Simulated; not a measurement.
## 1T-MnBr2 monolayer in a perpendicular field

Wanted: the out-of-plane response of the 1T-MnBr2 monolayer. A positive field points along +c.

Main program and level: unnamed code; plane-wave DFT, PBE-D3(BJ), built-in PAW.

### 1. Set-up

The cell holds 3 atoms: 2 Br and 1 Mn. Its edges and angles: a = 3.534 Å, b = 3.534 Å, c = 37.027 Å, α = 90.0°, β = 90.0°, γ = 120.0°. Vacuum lies along c.

### 2. Relaxing the slab

The starting cell is a guess, so the in-plane lattice and the atoms are relaxed first, with the slab cut off from its images along the normal.

input.yaml reads:

```yaml
crystal:
  lattice:
    - [3.534353, 0.0, 0.0]
    - [-1.7671765, 3.0608394839, 0.0]
    - [0.0, 0.0, 37.026718713]
  atoms:
    - { symbol: Br, position: [0.6666666667, 0.3333333333, 0.4591279106] }
    - { symbol: Mn, position: [0.0, 0.0, 0.5], spin: 4.0 }
    - { symbol: Br, position: [0.3333333333, 0.6666666667, 0.5408720894] }
  periodic: [true, true, false]
magnetization:
  spin_polarized: true
kpoints:
  mp_grid: { grid: [12, 12, 1] }
hamiltonian:
  xc: pbe
  dispersion: d3bj
scf:
  occupations: { method: fermi_dirac, width: 0.05 }
  convergence: { dr2_threshold: 1.0e-09 }
relax:
  f_tol: 0.004
  max_steps: 90
  cell: {}
output:
  write_potential: true
  write_density: true
  volumetric_format: npy
```

On the command line:

```sh
$ dft run input.yaml --threads 2 --pin off --max-ram 3072MiB --backend cpu --events-out ev --progress --plain --runs-dir out
```

Numbers of over 12 decimals in the logs are rounded to 6 here.

The program printed:

```text
Warning: relax.cell: scf.convergence.dr2_threshold = 1e-9 eV is looser than the 1.76787349071e-10 eV advised for a relaxation that steers and ends on the stress (1e-10 eV for each atom of the cell: 3, times the square of relax.cell.stress_2d_tol = 0.05 N/m over 13.0 Å (the atoms' height at the walk's start and 5 Å past either face), 3.838e-2 GPa, over a crystal's default 0.05). What an SCF threshold leaves in a stress goes as its square root, and in the free energy as the threshold itself, and one threshold admits the most on a small cell: [figures from the program's tests cut] Set scf.convergence.dr2_threshold to 1.76787349071e-10 eV or tighter. [rest of the remark cut]
Engine: dft, x86_64-unknown-linux-gnu
Pseudopotentials: kind: paw
Pseudopotential: Br, paw, valence charge 7, recommended cutoff 420 eV (normal), Br.paw
Pseudopotential: Mn, paw, valence charge 15, recommended cutoff 420 eV (normal), Mn.paw
Functional definition: PBE
  parameter kappa = 0.804
  parameter beta = 0.066725
  exchange = pbe_x(kappa = kappa, mu = beta*pi^2/3)
  correlation = pbe_c(beta = beta)
Crystal: 3 atoms, lattice volume = 400.558 Å³
Basis set: ecut = 420 eV, 7749 PW (Γ), exchange–correlation on 48×48×500 points (8 copies of the dense FFT grid, shifted against one another)
Bands: 21, of which v1, the nominal top of the filled ones, is band 15 counted from 1 (14 counted from 0)
Symmetry: 12 space group operations
Space group: P-3m1 (ITA 164), of the structure as read, at distance tolerance 7.4e-5 Å
Magnetic group: BNS 164.85 (UNI 1315), of the structure as read, at distance tolerance 7.4e-5 Å
k-points: 19 of 144
Non-local potential: Br, projectors of the file, l = 0: 2, l = 1: 2, l = 2: 2
Non-local potential: Mn, projectors of the file, l = 0: 3, l = 1: 2, l = 2: 3, l = 3: 1
PAW form: soft (Blöchl's): semilocal exchange-correlation on the pseudo side does not see the compensation charge
PAW one-centre angular grid: Br, 110 points (default); XC on 64 Gauss nodes
PAW one-centre angular grid: Mn, 590 points (default); XC on 64 Gauss nodes
Initial density: superposition of atomic densities (neutral atoms: chi_scale 0, normalization atom)
Starting moments: Σ|m| = 4 μB on 1 of 3 sites
Initial wavefunctions: pseudopotential atomic-orbital guess
Functional: x = pbe(κ = 0.804, μ = 0.219515), c = pbe(β = 0.066725)
iter 1 solved again at ethr=1.90e-3 eV; its pass at ethr=3.10e-3 eV (dr2=5.51e-1 eV) is discarded
SCF iter   1: F=—  HF=-9466.739563 eV  |F-HF|=—  |Δ(HF+E_count)|=         —  Δρ=1.89e-2 (↑1.89e-2 ↓1.00e-2)  dr2=5.51e-1  dr2_m=6.95e-1  M=4.883 μB ∫|m|=4.884 μB  β_m=0.30  ethr=1.90e-3  ⟨swp⟩=1.1  Hψ=9498  notcnv=0
Mixer restart at iter 1: flushing history
preconditioner: auto → LDOS  [metal: Δε(μ)=0.102 eV  Ē_g=10.028 eV  σ=0.050 eV  W_gap=0.39  n_scr=20 (ndim 8)  ℏωp=8.5 eV  f_vac=0.806  D(μ)=1.57/eV (n_scr^D=8)]
spin=Collinear: LDOS preconditioning applied to the charge; magnetization (m = ρ↑ − ρ↓) channel mixes plain (no charge-response kernel on spin).
SCF iter   2: F=—  HF=-9467.131919 eV  |F-HF|=—  |Δ(HF+E_count)|=   3.92e-1  Δρ=1.24e-2 (↑1.24e-2 ↓8.53e-3)  dr2=1.50e-1  dr2_m=3.72e-1  M=4.962 μB ∫|m|=4.963 μB  β_m=0.59  ethr=1.90e-3  ⟨swp⟩=4.5  Hψ=1786  notcnv=0  defer=10
SCF iter   3: F=—  HF=-9467.665187 eV  |F-HF|=—  |Δ(HF+E_count)|=         —  Δρ=1.30e-3 (↑6.31e-4 ↓1.30e-3)  dr2=1.36e-2  dr2_m=1.13e-3  M=5.000 μB ∫|m|=5.001 μB  β_m=0.59  ethr=5.17e-4  ⟨swp⟩=4.6  Hψ=2322  notcnv=0  defer=21
SCF iter   4: F=—  HF=-9467.671675 eV  |F-HF|=—  |Δ(HF+E_count)|=   6.49e-3  Δρ=7.85e-4 (↑7.85e-4 ↓3.24e-4)  dr2=4.58e-3  dr2_m=7.74e-4  M=5.000 μB ∫|m|=5.001 μB  β_m=0.51  ethr=4.67e-5  ⟨swp⟩=2.9  Hψ=1938  notcnv=0  defer=48
SCF iter   5: F=—  HF=-9467.672122 eV  |F-HF|=—  |Δ(HF+E_count)|=   4.48e-4  Δρ=2.33e-4 (↑2.11e-4 ↓2.33e-4)  dr2=1.75e-4  dr2_m=1.34e-4  M=5.000 μB ∫|m|=5.001 μB  β_m=0.58  ethr=1.58e-5  ⟨swp⟩=2.8  Hψ=1488  notcnv=0  defer=48
SCF iter   6: F=—  HF=-9467.673006 eV  |F-HF|=—  |Δ(HF+E_count)|=   8.83e-4  Δρ=8.85e-5 (↑8.85e-5 ↓6.45e-5)  dr2=1.54e-5  dr2_m=1.80e-5  M=5.000 μB ∫|m|=5.001 μB  β_m=0.77  ethr=6.03e-7  ⟨swp⟩=2.9  Hψ=1656  notcnv=0  defer=48
SCF iter   7: F=—  HF=-9467.673054 eV  |F-HF|=—  |Δ(HF+E_count)|=   4.80e-5  Δρ=3.33e-5 (↑3.33e-5 ↓1.75e-5)  dr2=5.67e-6  dr2_m=1.61e-6  M=5.000 μB ∫|m|=5.001 μB  β_m=0.68  ethr=5.31e-8  ⟨swp⟩=3.3  Hψ=1878  notcnv=0  defer=48
SCF iter   8: F=—  HF=-9467.673053 eV  |F-HF|=—  |Δ(HF+E_count)|=   7.09e-7  Δρ=1.39e-5 (↑1.39e-5 ↓5.73e-6)  dr2=9.43e-7  dr2_m=2.38e-7  M=5.000 μB ∫|m|=5.001 μB  β_m=0.79  ethr=1.95e-8  ⟨swp⟩=2.4  Hψ=1250  notcnv=0  defer=48
SCF iter   9: F=—  HF=-9467.673053 eV  |F-HF|=—  |Δ(HF+E_count)|=   5.35e-8  Δρ=1.79e-6 (↑1.79e-6 ↓1.31e-6)  dr2=3.92e-9  dr2_m=7.98e-9  M=5.000 μB ∫|m|=5.001 μB  β_m=0.83  ethr=3.25e-9  ⟨swp⟩=2.8  Hψ=1514  notcnv=0  defer=48
SCF iter  10: F=—  HF=-9467.673053 eV  |F-HF|=—  |Δ(HF+E_count)|=   2.83e-8  Δρ=2.76e-7 (↑2.76e-7 ↓1.68e-7)  dr2=1.33e-10  dr2_m=1.14e-10  M=5.000 μB ∫|m|=5.001 μB  β_m=0.84  ethr=1.35e-11  ⟨swp⟩=3.6  Hψ=1830  notcnv=0  defer=48
SCF iter  11: F=-9467.673053 eV  HF=-9467.673053 eV  |F-HF|=6.91e-11  |Δ(HF+E_count)|=  1.69e-10  Δρ=3.33e-8 (↑3.33e-8 ↓3.08e-8)  dr2=2.05e-11  dr2_m=9.67e-13  M=5.000 μB ∫|m|=5.001 μB  ethr=1.00e-12  ⟨swp⟩=7.7  Hψ=5444  notcnv=0
WARN: dispersion: an atom stands within reach of a switch of its C6 between two reference coordination numbers of its element: through that C6 alone, e_disp changes by 0.025 eV or more while the distances to its neighbours run over a stretch of 0.05 Å that contains this geometry (sites counted from 0 in the run's list of atoms or, in a supercell that it derives, in that cell's: here a list of 3) — site 1 (Mn): coordination number 5.875 (about 5.68 to 6.07 with every neighbour 0.05 Å farther or nearer), switch near 5.763 between the references 9.885 (weight 1.00) and 1.641 (weight 0.00), e_disp changing by some 0.16 eV. [rest of the remark cut]
SCF 1 converged in 11 iterations: F = -9467.673053 eV  dr2 = 2.05e-11
  greatest PAW one-centre occupation: 1.004 electrons in one spin orbital (limit 2), on the Mn atom at site 1 (counted from 0), in its partial waves of l = 1
relax step   1: F+E_penalty+E_count = -9467.67305300 eV  Δ(F+E_penalty+E_count) = +0.000e0 eV  max|allowed force component| = 1.112e0 eV/Å  Δτ_max = 0.0000 Å  P = +7.635 N/m  Ω = 400.558 Å³  fix = [c, alpha, beta]  reactions: c +0.000 N/m  (11 SCF iters, accepted)
Crystal: 3 atoms, lattice volume = 434.288 Å³
[...]
relax step   4: F+E_penalty+E_count = -9468.20588530 eV  Δ(F+E_penalty+E_count) = -2.055e-3 eV  max|allowed force component| = 1.042e-2 eV/Å  Δτ_max = 0.0098 Å  P = +0.063 N/m  Ω = 466.698 Å³  energy of the carried Pulay correction = -2.140e-3 eV  fix = [c, alpha, beta]  reactions: c +0.000 N/m  (8 SCF iters, accepted)
[...]
relax step   5: F+E_penalty+E_count = -9468.20591009 eV  Δ(F+E_penalty+E_count) = -2.479e-5 eV  max|allowed force component| = 1.625e-3 eV/Å  Δτ_max = 0.0007 Å  P = +0.003 N/m  Ω = 467.405 Å³  energy of the carried Pulay correction = -2.161e-3 eV  fix = [c, alpha, beta]  reactions: c +0.000 N/m  (7 SCF iters, accepted)
Basis set: ecut = 420 eV, 9123 PW (Γ), exchange–correlation on 54×54×500 points (8 copies of the dense FFT grid, shifted against one another)
Initial wavefunctions: pseudopotential atomic-orbital guess (no wavefunctions were taken with the density)
iter 1 solved again at ethr=2.74e-6 eV; its pass at ethr=3.10e-3 eV (dr2=7.95e-4 eV) is discarded
SCF iter   1: F=—  HF=-9468.208513 eV  |F-HF|=—  |Δ(HF+E_count)|=         —  Δρ=6.36e-5 (↑4.31e-5 ↓6.36e-5)  dr2=6.22e-6  dr2_m=3.52e-6  M=5.000 μB ∫|m|=5.001 μB  β_m=0.65  ethr=2.74e-6  ⟨swp⟩=4.5  Hψ=10400  notcnv=0
eigensolver tolerance schedule: the retry pair's looser diagonalisation over-reported the residual by 126.83 of it (diagonalisation noise at 0.13 of the residual, at the tolerance the schedule requests for it); recorded, not acted on — ethr = c·dr2/N_el stays at c = 1.0e-1
preconditioner: auto → Resta (q_TF=auto, 1.717 Å⁻¹)  ε∞=1.7  [insulator: Δε(μ)=1.460 eV  Ē_g=9.647 eV  σ=0.050 eV  W_gap=1.00  n_scr=20 (ndim 8)  ℏωp=7.9 eV  f_vac=0.810  D(μ)=0.00/eV (n_scr^D=0)  ε∞_Penn≈1.7  vacuum switching on, ρ_ref=6.7e-3 e/Å³]
spin=Collinear: Resta preconditioning applied to the charge; magnetization (m = ρ↑ − ρ↓) channel mixes plain (no charge-response kernel on spin).
SCF iter   2: F=—  HF=-9468.208505 eV  |F-HF|=—  |Δ(HF+E_count)|=   7.57e-6  Δρ=2.14e-5 (↑1.80e-5 ↓2.14e-5)  dr2=1.02e-6  dr2_m=6.75e-7  M=5.000 μB ∫|m|=5.001 μB  β_m=0.63  ethr=2.15e-8  ⟨swp⟩=3.2  Hψ=1719  notcnv=0
SCF iter   3: F=—  HF=-9468.208510 eV  |F-HF|=—  |Δ(HF+E_count)|=   4.25e-6  Δρ=1.19e-5 (↑1.19e-5 ↓4.92e-6)  dr2=5.98e-7  dr2_m=1.15e-7  M=5.000 μB ∫|m|=5.001 μB  β_m=0.53  ethr=3.50e-9  ⟨swp⟩=2.6  Hψ=1479  notcnv=0
SCF iter   4: F=—  HF=-9468.208509 eV  |F-HF|=—  |Δ(HF+E_count)|=   2.46e-7  Δρ=2.72e-6 (↑1.34e-6 ↓2.72e-6)  dr2=3.31e-8  dr2_m=1.36e-8  M=5.000 μB ∫|m|=5.001 μB  β_m=0.77  ethr=2.06e-9  ⟨swp⟩=2.4  Hψ=1451  notcnv=0
SCF iter   5: F=—  HF=-9468.208510 eV  |F-HF|=—  |Δ(HF+E_count)|=   3.61e-7  Δρ=1.49e-6 (↑1.49e-6 ↓6.83e-7)  dr2=7.28e-9  dr2_m=3.93e-9  M=5.000 μB ∫|m|=5.001 μB  β_m=0.75  ethr=1.14e-10  ⟨swp⟩=2.9  Hψ=1573  notcnv=0
SCF iter   6: F=—  HF=-9468.208510 eV  |F-HF|=—  |Δ(HF+E_count)|=   3.70e-9  Δρ=2.87e-7 (↑2.87e-7 ↓1.22e-7)  dr2=1.31e-9  dr2_m=8.38e-11  M=5.000 μB ∫|m|=5.001 μB  β_m=0.75  ethr=2.51e-11  ⟨swp⟩=3.1  Hψ=1501  notcnv=0
SCF iter   7: F=—  HF=-9468.208510 eV  |F-HF|=—  |Δ(HF+E_count)|=  7.66e-10  Δρ=6.39e-8 (↑6.39e-8 ↓2.29e-8)  dr2=2.65e-11  dr2_m=4.19e-12  M=5.000 μB ∫|m|=5.001 μB  β_m=0.77  ethr=4.53e-12  ⟨swp⟩=2.6  Hψ=1275  notcnv=0
SCF iter   8: F=-9468.208510 eV  HF=-9468.208510 eV  |F-HF|=1.82e-11  |Δ(HF+E_count)|=  2.24e-10  Δρ=2.48e-8 (↑4.23e-9 ↓2.48e-8)  dr2=4.31e-12  dr2_m=6.42e-13  M=5.000 μB ∫|m|=5.001 μB  ethr=1.00e-12  ⟨swp⟩=10.6  Hψ=5562  notcnv=0
SCF 6 converged in 8 iterations: F = -9468.208510 eV  dr2 = 4.31e-12
relax step   6: F+E_penalty+E_count = -9468.20850979 eV  Δ(F+E_penalty+E_count) = -2.600e-3 eV  max|allowed force component| = 1.918e-3 eV/Å  Δτ_max = 0.0000 Å  P = +0.040 N/m  Ω = 467.405 Å³  fix = [c, alpha, beta]  reactions: c +0.000 N/m  stress off target by 3.99e-2 N/m on what of the cell is left free  SCF on the basis re-selected at this cell (its energy is not comparable with the rows above)  (8 SCF iters)
basis re-selected at this cell: Δ(F+E_penalty+E_count) = -2.600e-3 eV, ΔP = +0.037 N/m vs the last step (what re-selecting the basis moved, of the pressure what is left beyond the Pulay correction that the steps carried, after the strain that the cell walked since its last selection, with what the two solves' SCF thresholds leave and, on support functions, any second-order correction that the steps lacked; it is no measure of the basis error at this ecutwfc). The dense FFT grid was sized anew with the basis: this SCF ran on 27×27×250 points, the steps before it on 24×24×250, so part of this shift can come from that change (see relax.cell in the input reference). [rest of the remark cut]
WARN: The output density's exchange-correlation potential varies sharply where the density is thin. Do not read a vacuum level from v_tot or v_xc, or from such a field of the output density. On a cell that repeats whose density bears no net charge and no dipole along the vacuum's axis use v_es (v_loc + v_h of the components); under efield.dipole_correction with no amplitude use v_es + v_field, which holds any externa [...]
SCF converged after 8 iterations
Magnetization: 5.0000 μB (17.0000 up, 12.0000 down)
Absolute magnetization: 5.0002 μB (∫|ρ↑−ρ↓|, with the PAW one-centre terms)
Spin contamination: 0.0076 ħ² per cell (⟨S²⟩ above its minimum at these occupations)
Per-site moments (μB) at R_I (Å): [(0.111497, 1.106120), (4.413594, 1.106120), (0.111497, 1.106120)]
Free energy (F): -9468.208510 eV
Harris-Foulkes:  -9468.208510 eV  (|F-HF|=1.82e-11)
Internal energy: -9468.208510 eV  (E = F + TS)
E sigma→0 (E₀):  -9468.208510 eV
Entropy (-TS):   -0.000000 eV (-0.000 meV/atom)
Fermi energy:    -5.161550 eV
--- Per-component energies (eV) ---
  E_band       = -716.377304
  E_kinetic    = 564.873143
  E_local      = -50664.581461  (includes V_loc(G=0)·N_el)
  E_nonlocal   = 394.963185
  E_hartree    = 24835.153298
  E_xc         = -638.761184
  E_vxc        = -347.384125  (∫ρ·V_xc dr)
  E_paw        = -5801.740868  (= ΣΔE_a)
  E_vpaw       = -334.554448  (= ΣTr[D̂ρ^β])
  E_aug_tail   = -0.000010  (compensation charges beyond the density's cutoff)
  E_ewald      = 21842.530744
  E_disp       = -0.645356  (pairwise vdW)
  E_smearing   = -0.000000  (= −TS)
  E_closure    = -0.000000  (closes the sum)
  Σ components = -9468.208510   (vs F -9468.208510, Δ=0.00e0)
--- Forces (eV/Å), atoms counted from 1 ---
  atom   1  Br     0.00000000    -0.00000000     0.00191840
  atom   2  Mn    -0.00000000     0.00000000     0.00000000
  atom   3  Br    -0.00000000     0.00000000    -0.00191840
  max |Σ_I F_I| component: 1.85e-17 eV/Å
--- 2D stress c σ (N/m, compression-positive) ---
        0.039917       0.000000      -0.000000
        0.000000       0.039917      -0.000000
       -0.000000      -0.000000       0.000000
  P = ½ c Tr σ = 0.0399 N/m
--- Band table (eV; the first three rows and the last of 38) ---
  k-point 0 ↑: bands = [... 11 lower, -7.9840, -7.8253, -7.3986, -7.3986, -5.8857, -5.8857, -2.6250, -1.2819, ... 2 higher]
  k-point 1 ↑: bands = [... 11 lower, -7.9649, -7.9123, -7.3939, -7.3778, -6.0815, -5.9201, -2.3617, -0.9653, ... 2 higher]
  k-point 2 ↑: bands = [... 11 lower, -8.0570, -7.8311, -7.4169, -7.3784, -6.4274, -5.9890, -1.7720, -0.4550, ... 2 higher]
  k-point 18 ↓: bands = [... 11 lower, -8.3241, -3.8205, -3.6639, -3.6639, -3.0755, -3.0755, 0.1162, 1.4005, ... 2 higher]
  the weakly bound empty levels are not read free of the cell's end (no_gap_told)
--- Relaxed structure (5 steps of the walk, 5 accepted, 1 SCFs on fresh bases) ---
  F+E_penalty+E_count = -9468.20850979 eV   max|allowed force component| = 1.918e-3 eV/Å   (the final SCF, on the basis selected at the relaxed cell)
  cell:  # Å, volume = 467.4045 Å³
    - [3.817891, 0.0, 0]
    - [-1.908945, 3.306391, 0]
    - [0, 0, 37.026718713]
  atoms:
    - { symbol: Br, position: [0.666667, 0.333333, 0.458760] }
    - { symbol: Mn, position: [0, 0, 0.500000] }
    - { symbol: Br, position: [0.333333, 0.666667, 0.541240] }
```

Run time: 20 s. Hardware: 2 threads of AMD EPYC 9R45, shared host; peak memory 0.92 GiB.

Step by step:

| step | energy less that of the first step (eV) | largest force component (eV/Å) | volume (Å³) |
| --- | --- | --- | --- |
| 1 | 0.0000 | 1.1118 | 400.56 |
| 2 | -0.4803 | 0.1270 | 434.29 |
| 3 | -0.5308 | 0.0204 | 460.32 |
| 4 | -0.5328 | 0.0104 | 466.70 |
| 5 | -0.5329 | 0.0016 | 467.40 |
| 6* | -0.5355 | 0.0019 | 467.40 |

Relaxation steps marked * repeat the geometry before them on a plane-wave basis chosen anew for their cell, so energy and pressure can jump there.

Forces are held to the 12 operations that the run works with; a distortion that breaks them can't arise in this run.

| cell as run | before | after | change |
| --- | --- | --- | --- |
| a (Å) | 3.534 | 3.818 | +8.0 % |
| b (Å) | 3.534 | 3.818 | +8.0 % |

The atoms that moved most (Å, along periodic axes as changes of fractional coordinates times the final cell, across vacuum about the mean position):

| atom | dx | dy | dz | length |
| --- | --- | --- | --- | --- |
| Br1 | 0.000 | 0.000 | -0.014 | 0.014 |
| Br3 | 0.000 | 0.000 | 0.014 | 0.014 |

The relaxed structure:

```xyz
3
Lattice="3.8179 0.0000 0.0000 -1.9089 3.3064 0.0000 0.0000 0.0000 37.0267" Properties=species:S:1:pos:R:3
Br    1.9089    1.1021   16.9864
Mn    0.0000    0.0000   18.5134
Br    0.0000    2.2043   20.0403
```

This step gave:

```
total moment : 5.000 μB
site moments : 0.1115, 4.414, 0.1115 μB
```

Site moment by atom:

| atom | site moment (μB) |
| --- | --- |
| Br1 | 0.11 |
| Mn2 | 4.41 |
| Br3 | 0.11 |

The lattice constant a goes from 3.534 to 3.818 Å.

[end of part 1 of 2]

[Logs are printed without paths, hosts, clocks, repeated set-up lines and the standing remarks that a program may print on its own settings, such as how far it seeks lower states.]

[Hosts, paths, dates, database ids (printed as entryN), source tags and the programs' standing remarks are cut or masked in the printed files.]

[Maps of the electrostatic potential energy from the program leave out the sawtooth potential of an applied field or a dipole correction, so their vacuum need not be flat; planar profiles and work functions include it.]
